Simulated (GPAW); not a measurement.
**Work function of 1T-GeSe2 monolayer at several levels**

Wanted: work functions and dipole of 1T-GeSe2 monolayer, with the cost of each level.

Main program and level: GPAW 26.7.0; GPAW, PAW setups; layer in a repeated cell with vacuum, relaxation of atoms and in-plane cell, in the first sound run; inputs show where later runs differ.

### Step 1. Set-up

The cell holds 3 atoms: 2 Se and 1 Ge. Cell: a = 3.289 Å, b = 3.289 Å, c = 20.596 Å, α = 90.0°, β = 90.0°, γ = 120.0°. Vacuum lies along c.

### Step 2. Relaxing the atoms

The atoms are relaxed first, since the surface dipole, and with it the work function, follows the positions of the outer layers.

run.py

```python
import json
import numpy as np
from ase import Atoms
from ase.filters import FrechetCellFilter
from ase.optimize import BFGS
from gpaw import GPAW, PW

slab = Atoms(
    ['Se', 'Ge', 'Se'],
    positions=[
        [1.64437, 0.94938, 9.00000],
        [0.00000, 0.00000, 10.29797],
        [-0.00000, 1.89875, 11.59594]],
    cell=[[3.28874, 0.0, 0.0], [-1.64437, 2.84813, 0.0], [0.0, 0.0, 20.5959]],
    pbc=[True, True, True])

slab.calc = GPAW(mode=PW(600), xc='PBE', kpts={'size': (12, 12, 1), 'gamma': True},
                 occupations={'name': 'fermi-dirac', 'width': 0.05}, nbands='200%',
                 convergence={'density': 1e-05}, maxiter=200,
                 symmetry={'tolerance': 1e-3}, txt='slab.txt')
result = {}
# The in-plane cell is free; stress needs a cell that repeats along all three vectors
path = []
opt = BFGS(FrechetCellFilter(slab, mask=[1, 1, 0, 0, 0, 1]), maxstep=0.2)
opt.attach(lambda: path.append((slab.get_potential_energy(), slab.positions.tolist(), slab.get_forces().tolist())))
result['relaxed'] = bool(opt.run(fmax=0.02, steps=45))
result['path'] = path
result['cell'] = slab.cell.tolist()
print('in-plane lattice', slab.cell.cellpar().round(4)[[0, 1, 5]])
energy = slab.get_potential_energy()
fermi = slab.calc.get_fermi_level()
v = slab.calc.get_electrostatic_potential().mean((0, 1)) - fermi
n = slab.calc.get_pseudo_density().mean((0, 1))
L = slab.cell[2, 2]
z = np.arange(len(v)) * L / len(v)
low, high = slab.positions[:, 2].min(), slab.positions[:, 2].max()
below, above = np.interp([low - 6.8, high + 6.8], z, v)
slopes = [np.interp(x, z, np.gradient(v, z)) for x in (low - 6.8, high + 6.8)]
eps = np.array([[slab.calc.get_eigenvalues(k, s) for k in range(len(slab.calc.get_ibz_k_points()))]
                for s in range(slab.calc.get_number_of_spins())]) - fermi
top, bottom = eps[eps < 0].max(), eps[eps > 0].min()
dipole = slab.get_dipole_moment()[2]
print(f'energy {energy:.4f} eV, Fermi level {fermi:.4f} eV, dipole {dipole:.5f} e A')
print(f'potential 6.8 A off the faces, from the Fermi level: lower {below:.4f} eV, upper {above:.4f} eV')
print(f'slope of the potential there: lower {slopes[0]:.5f}, upper {slopes[1]:.5f} eV/A')
print(f'nearest levels on the mesh: {top:.4f} and {bottom:.4f} eV')
print('magnetic moment', round(slab.get_magnetic_moment(), 3))
result.update(energy=energy, fermi=fermi, dipole=dipole, below=below, above=above, slopes=slopes, edges=[top, bottom],
              z=z.tolist(), v=v.tolist(), n=n.tolist(), positions=slab.positions.tolist(),
              forces=slab.get_forces(apply_constraint=False).tolist(), moments=slab.get_magnetic_moments().tolist())
json.dump(result, open('result.json', 'w'))
```

Started as:

```
> OMP_NUM_THREADS=1 OPENBLAS_NUM_THREADS=1 python run.py
```

What it wrote:

```text
Step          Energy          fmax
BFGS:    0       -9.572749        5.795111
BFGS:    1      -10.915992        3.208901
BFGS:    2      -11.763892        1.134824
BFGS:    3      -11.877847        0.475432
BFGS:    4      -11.892684        0.217850
BFGS:    5      -11.895739        0.210658
BFGS:    6      -11.900594        0.206824
BFGS:    7      -11.904448        0.128304
BFGS:    8      -11.905941        0.033409
BFGS:    9      -11.906106        0.007814
in-plane lattice [  3.6244   3.6244 120.    ]
energy -11.9017 eV, Fermi level -2.3358 eV, dipole 0.00122 e A
potential 6.8 A off the faces, from the Fermi level: lower 5.6083 eV, upper 5.6070 eV
slope of the potential there: lower 0.00024, upper 0.00042 eV/A
nearest levels on the mesh: -0.0440 and 0.0713 eV
magnetic moment 0.0
```

Elapsed: 4 min, on 1 thread of AMD EPYC 7B13 (Zen 3), shared host; peak memory 0.36 GiB.

This step gave:

```
dipole along the normal                    : 0.001216 e·Å
levels nearest the Fermi level on the mesh : -0.04398, 0.07132 eV from the Fermi level
```

The electrostatic potential energy of an electron (without an applied field's), less the Fermi level, planar mean by z:

z (Å), electrostatic potential energy of an electron (without an applied field's), less the Fermi level, planar mean (eV) and a bar from the least value:
```
        0        5.6 ##############################
        1        5.6 ##############################
        2        5.6 ##############################
        3        5.6 ##############################
        4        5.6 ##############################
        5        5.6 ##############################
        6        5.6 ##############################
        7        5.4 ##############################
        8        1.1 #######################
        9      -13.0 
       10       -9.5 ######
       11       -4.1 ###############
       12      -13.2 
       13        4.2 ############################
       14        5.5 ##############################
       15        5.6 ##############################
       16        5.6 ##############################
       17        5.6 ##############################
       18        5.6 ##############################
       19        5.6 ##############################
       20        5.6 ##############################
```

The pseudo valence density, planar mean oscillates, so the rows of the table below give means over windows of 0.86 Å about each position, cut where the curve ends. Its maxima inside the range that stand out by 2 % of the span (Å: e/Å³): 8.41: 0.321, 9.27: 0.392, 11.33: 0.392, 12.19: 0.321. Its minima: 8.75: 0.180, 10.30: 0.0291, 11.84: 0.180.

Pseudo valence density, planar mean against z; means over each step:

```csv
z (Å),"pseudo valence density, planar mean (e/Å³)"
4.73,1.9e-5
5.59,2.3e-4
6.45,0.00296
7.31,0.0375
8.17,0.232
9.03,0.303
9.89,0.244
10.75,0.259
11.61,0.298
12.47,0.223
13.33,0.0332
14.19,0.00261
15.05,2.1e-4
15.91,1.7e-5
```

The relaxation lowered the energy of the cell by 2.33 eV (energies extrapolated to zero smearing; the optimiser's log prints free energies). The largest force left on a free atom is 0.0016 eV/Å.

### Step 3. Plane waves, PBE

The work function is the vacuum plateau of the electrostatic potential less the Fermi level; a dipole layer lets the two faces have plateaus of their own.

This step: GPAW, PAW setups; slab in vacuum (GPAW 26.7.0).

The cell differs from the one that the last finished run ended in (c 20.596 → 21.035 Å).

run.py, as its differences from that of step 2:

```diff
@@ -3,4 +3,2 @@
 from ase import Atoms
-from ase.filters import FrechetCellFilter
-from ase.optimize import BFGS
 from gpaw import GPAW, PW
@@ -10,21 +8,14 @@
     positions=[
-        [1.64437, 0.94938, 9.00000],
-        [0.00000, 0.00000, 10.29797],
-        [-0.00000, 1.89875, 11.59594]],
-    cell=[[3.28874, 0.0, 0.0], [-1.64437, 2.84813, 0.0], [0.0, 0.0, 20.5959]],
-    pbc=[True, True, True])
+        [1.81220, 1.04628, 9.00000],
+        [-0.00000, 0.00000, 10.51730],
+        [0.00000, 2.09255, 12.03460]],
+    cell=[[3.62441, -0.0, 0.0], [-1.8122, 3.13883, 0.0], [0.0, 0.0, 21.0346]],
+    pbc=[True, True, False])
 
-slab.calc = GPAW(mode=PW(600), xc='PBE', kpts={'size': (12, 12, 1), 'gamma': True},
+slab.calc = GPAW(mode=PW(400), xc='PBE', kpts={'size': (12, 12, 1), 'gamma': True},
                  occupations={'name': 'fermi-dirac', 'width': 0.05}, nbands='200%',
                  convergence={'density': 1e-05}, maxiter=200,
+                 poissonsolver={'dipolelayer': 'xy'},
                  symmetry={'tolerance': 1e-3}, txt='slab.txt')
 result = {}
-# The in-plane cell is free; stress needs a cell that repeats along all three vectors
-path = []
-opt = BFGS(FrechetCellFilter(slab, mask=[1, 1, 0, 0, 0, 1]), maxstep=0.2)
-opt.attach(lambda: path.append((slab.get_potential_energy(), slab.positions.tolist(), slab.get_forces().tolist())))
-result['relaxed'] = bool(opt.run(fmax=0.02, steps=45))
-result['path'] = path
-result['cell'] = slab.cell.tolist()
-print('in-plane lattice', slab.cell.cellpar().round(4)[[0, 1, 5]])
 energy = slab.get_potential_energy()
```

What it wrote:

```text
energy -11.8794 eV, Fermi level -2.4046 eV, dipole 0.00081 e A
potential 6.8 A off the faces, from the Fermi level: lower 5.6085 eV, upper 5.6085 eV
slope of the potential there: lower -0.00011, upper 0.00011 eV/A
nearest levels on the mesh: -0.0442 and 0.0718 eV
magnetic moment 0.0
```

Run time: 18 s. Hardware: 1 thread; peak memory 0.21 GiB.

This step gave:

| Property | Result |
| --- | --- |
| dipole along the normal | 8.08e-4 e·Å |
| levels nearest the Fermi level on the mesh | -0.04422, 0.07178 eV from the Fermi level |
| upper work function | 5.608 eV |
| lower work function | 5.608 eV |

The electrostatic potential energy of an electron (without an applied field's), less the Fermi level, planar mean by z:

z (Å), electrostatic potential energy of an electron (without an applied field's), less the Fermi level, planar mean (eV) and a bar from the least value:
```
      0.0        5.6 ##############################
      0.5        5.6 ##############################
      1.0        5.6 ##############################
      1.5        5.6 ##############################
      2.0        5.6 ##############################
      2.5        5.6 ##############################
      3.0        5.6 ##############################
      3.5        5.6 ##############################
      4.0        5.6 ##############################
      4.5        5.6 ##############################
      5.0        5.6 ##############################
      5.5        5.6 ##############################
      6.0        5.6 ##############################
      6.5        5.6 ##############################
      7.0        5.5 ##############################
      7.5        5.1 #############################
      8.0        3.2 ###########################
      8.5       -4.1 #################
      9.0      -16.0 
      9.5       -6.4 #############
     10.0       -5.6 ##############
     10.5      -13.3 ####
     11.0       -6.2 ##############
     11.5       -5.8 ##############
     12.0      -16.0 
     12.5       -5.0 ###############
     13.0        3.0 ##########################
     13.5        5.0 #############################
     14.0        5.5 ##############################
     14.5        5.6 ##############################
     15.0        5.6 ##############################
     15.5        5.6 ##############################
     16.0        5.6 ##############################
     16.5        5.6 ##############################
     17.0        5.6 ##############################
     17.5        5.6 ##############################
     18.0        5.6 ##############################
     18.5        5.6 ##############################
     19.0        5.6 ##############################
     19.5        5.6 ##############################
     20.0        5.6 ##############################
     20.5        5.6 ##############################
```

The pseudo valence density, planar mean oscillates, so the rows of the table below give means over windows of 0.86 Å about each position, cut where the curve ends. Its maxima inside the range that stand out by 2 % of the span (Å: e/Å³): 8.59: 0.321, 9.44: 0.393, 11.59: 0.393, 12.45: 0.321. Its minima: 9.01: 0.182, 10.52: 0.0292, 12.02: 0.182.

The pseudo valence density, planar mean by z; means over each step:

z (Å), pseudo valence density, planar mean (e/Å³) and a bar:
```
     4.73      0.000 
     5.59      0.000 
     6.45      0.002 
     7.31      0.020 ##
     8.17      0.177 ################
     9.03      0.280 #########################
     9.89      0.318 #############################
    10.75      0.191 #################
    11.61      0.332 ##############################
    12.47      0.249 ######################
    13.33      0.062 ######
    14.19      0.005 
    15.05      0.000 
    15.91      0.000
```

The potential is flat to 1.1e-4 eV/Å where it is read, so the vacuum is wide enough.

### Step 4. Self-consistent run: xc = "LDA"

The same geometry under LDA, to see how far the functional moves the levels against the vacuum.

run.py, as its differences from that of step 3:

```diff
@@ -14,3 +14,3 @@
 
-slab.calc = GPAW(mode=PW(400), xc='PBE', kpts={'size': (12, 12, 1), 'gamma': True},
+slab.calc = GPAW(mode=PW(400), xc='LDA', kpts={'size': (12, 12, 1), 'gamma': True},
                  occupations={'name': 'fermi-dirac', 'width': 0.05}, nbands='200%',
```

What it wrote:

```text
energy -13.7255 eV, Fermi level -2.6900 eV, dipole 0.00082 e A
potential 6.8 A off the faces, from the Fermi level: lower 5.8847 eV, upper 5.8847 eV
slope of the potential there: lower -0.00011, upper 0.00011 eV/A
nearest levels on the mesh: -0.0114 and 0.0074 eV
magnetic moment 0.0
```

Run time: 20 s. Hardware: 1 thread; peak memory 0.2 GiB.

Numbers from this step:

- dipole along the normal: 8.18e-4 e·Å
- levels nearest the Fermi level on the mesh: -0.01144, 0.007425 eV from the Fermi level
- upper work function: 5.885 eV
- lower work function: 5.885 eV

The electrostatic potential energy of an electron (without an applied field's), less the Fermi level, planar mean by z:

```csv
z (Å),"electrostatic potential energy of an electron (without an applied field's), less the Fermi level, planar mean (eV)"
0,5.88
1,5.88
2,5.88
3,5.88
4,5.88
5,5.88
6,5.88
7,5.76
8,3.49
9,-15.7
10,-5.30
11,-5.83
12,-15.7
13,3.26
14,5.75
15,5.88
16,5.88
17,5.88
18,5.88
19,5.88
20,5.88
```

The pseudo valence density, planar mean oscillates, so the rows of the table below give means over windows of 0.86 Å about each position, cut where the curve ends. Its maxima inside the range that stand out by 2 % of the span (Å: e/Å³): 8.59: 0.322, 9.44: 0.393, 11.59: 0.393, 12.45: 0.322. Its minima: 9.01: 0.181, 10.52: 0.0285, 12.02: 0.181.

Table of pseudo valence density, planar mean by z; means over each step:

```csv
z (Å),"pseudo valence density, planar mean (e/Å³)"
4.73,8.9e-6
5.59,1.2e-4
6.45,0.00156
7.31,0.0202
8.17,0.177
9.03,0.280
9.89,0.318
10.75,0.191
11.61,0.331
12.47,0.249
13.33,0.0616
14.19,0.00511
15.05,3.9e-4
15.91,2.9e-5
```

Force by atom:

```csv
atom,x (eV/Å),y (eV/Å),z (eV/Å),size
Se1,0.000,0.000,0.399,0.399
Ge2,0.000,0.000,0.000,0.000
Se3,0.000,0.000,-0.399,0.399
```

The upper face's work function is 5.885 eV, against 5.608 eV in the first plane-wave PBE run at this geometry.

### Step 5. Self-consistent run: xc = "vdW-DF2"

The same geometry under vdW-DF2, to see how far the functional moves the levels against the vacuum (the van der Waals functionals take revPBE setups).

run.py, as its differences from that of step 4:

```diff
@@ -14,3 +14,3 @@
 
-slab.calc = GPAW(mode=PW(400), xc='LDA', kpts={'size': (12, 12, 1), 'gamma': True},
+slab.calc = GPAW(mode=PW(400), xc='vdW-DF2', kpts={'size': (12, 12, 1), 'gamma': True},
                  occupations={'name': 'fermi-dirac', 'width': 0.05}, nbands='200%',
```

What it wrote:

```text
energy -205.9670 eV, Fermi level -2.6581 eV, dipole 0.00081 e A
potential 6.8 A off the faces, from the Fermi level: lower 5.9713 eV, upper 5.9713 eV
slope of the potential there: lower -0.00014, upper 0.00014 eV/A
nearest levels on the mesh: -0.0337 and 0.0466 eV
magnetic moment 0.0
```

It took 28 s on 1 thread; peak memory 0.37 GiB.

Numbers from this step:

```yaml
dipole_along_the_normal: 8.05e-4 e·Å
levels_nearest_the_fermi_level_on_the_mesh: -0.03375, 0.04656 eV from the Fermi level
upper_work_function: 5.971 eV
lower_work_function: 5.971 eV
```

Electrostatic potential energy of an electron (without an applied field's), less the Fermi level, planar mean against z:

z (Å), electrostatic potential energy of an electron (without an applied field's), less the Fermi level, planar mean (eV) and a bar from the least value:
```
      0.0        6.0 ##############################
      0.5        6.0 ##############################
      1.0        6.0 ##############################
      1.5        6.0 ##############################
      2.0        6.0 ##############################
      2.5        6.0 ##############################
      3.0        6.0 ##############################
      3.5        6.0 ##############################
      4.0        6.0 ##############################
      4.5        6.0 ##############################
      5.0        6.0 ##############################
      5.5        6.0 ##############################
      6.0        6.0 ##############################
      6.5        5.9 ##############################
      7.0        5.8 ##############################
      7.5        5.3 #############################
      8.0        3.4 ##########################
      8.5       -4.0 ################
      9.0      -16.0 
      9.5       -6.5 #############
     10.0       -5.8 ##############
     10.5      -13.4 ####
     11.0       -6.3 #############
     11.5       -5.9 ##############
     12.0      -16.0 
     12.5       -4.9 ###############
     13.0        3.1 ##########################
     13.5        5.3 #############################
     14.0        5.8 ##############################
     14.5        5.9 ##############################
     15.0        6.0 ##############################
     15.5        6.0 ##############################
     16.0        6.0 ##############################
     16.5        6.0 ##############################
     17.0        6.0 ##############################
     17.5        6.0 ##############################
     18.0        6.0 ##############################
     18.5        6.0 ##############################
     19.0        6.0 ##############################
     19.5        6.0 ##############################
     20.0        6.0 ##############################
     20.5        6.0 ##############################
```

The upper face's work function is 5.971 eV, against 5.608 eV in the first plane-wave PBE run at this geometry.

### Step 6. Self-consistent run: xc = "RPBE"

The same geometry under RPBE, to see how far the functional moves the levels against the vacuum.

run.py, as its differences from that of step 5:

```diff
@@ -14,3 +14,3 @@
 
-slab.calc = GPAW(mode=PW(400), xc='vdW-DF2', kpts={'size': (12, 12, 1), 'gamma': True},
+slab.calc = GPAW(mode=PW(400), xc='RPBE', kpts={'size': (12, 12, 1), 'gamma': True},
                  occupations={'name': 'fermi-dirac', 'width': 0.05}, nbands='200%',
```

What it wrote:

```text
energy -10.9428 eV, Fermi level -2.2943 eV, dipole 0.00080 e A
potential 6.8 A off the faces, from the Fermi level: lower 5.4983 eV, upper 5.4983 eV
slope of the potential there: lower -0.00011, upper 0.00011 eV/A
nearest levels on the mesh: -0.0312 and 0.1121 eV
magnetic moment 0.0
```

Wall time 18 s (1 thread); peak memory 0.2 GiB.

Numbers from this step:

```yaml
dipole_along_the_normal: 8.04e-4 e·Å
levels_nearest_the_fermi_level_on_the_mesh: -0.03124, 0.1121 eV from the Fermi level
upper_work_function: 5.498 eV
lower_work_function: 5.498 eV
```

The upper face's work function is 5.498 eV, against 5.608 eV in the first plane-wave PBE run at this geometry.

[end of part 1 of 2]

[Logs are printed without paths, hosts, clocks, repeated set-up lines and the standing remarks that a program may print on its own settings, such as how far it seeks lower states.]

[Hosts, paths, dates, database ids (printed as entryN), source tags and the programs' standing remarks are cut or masked in the printed files.]
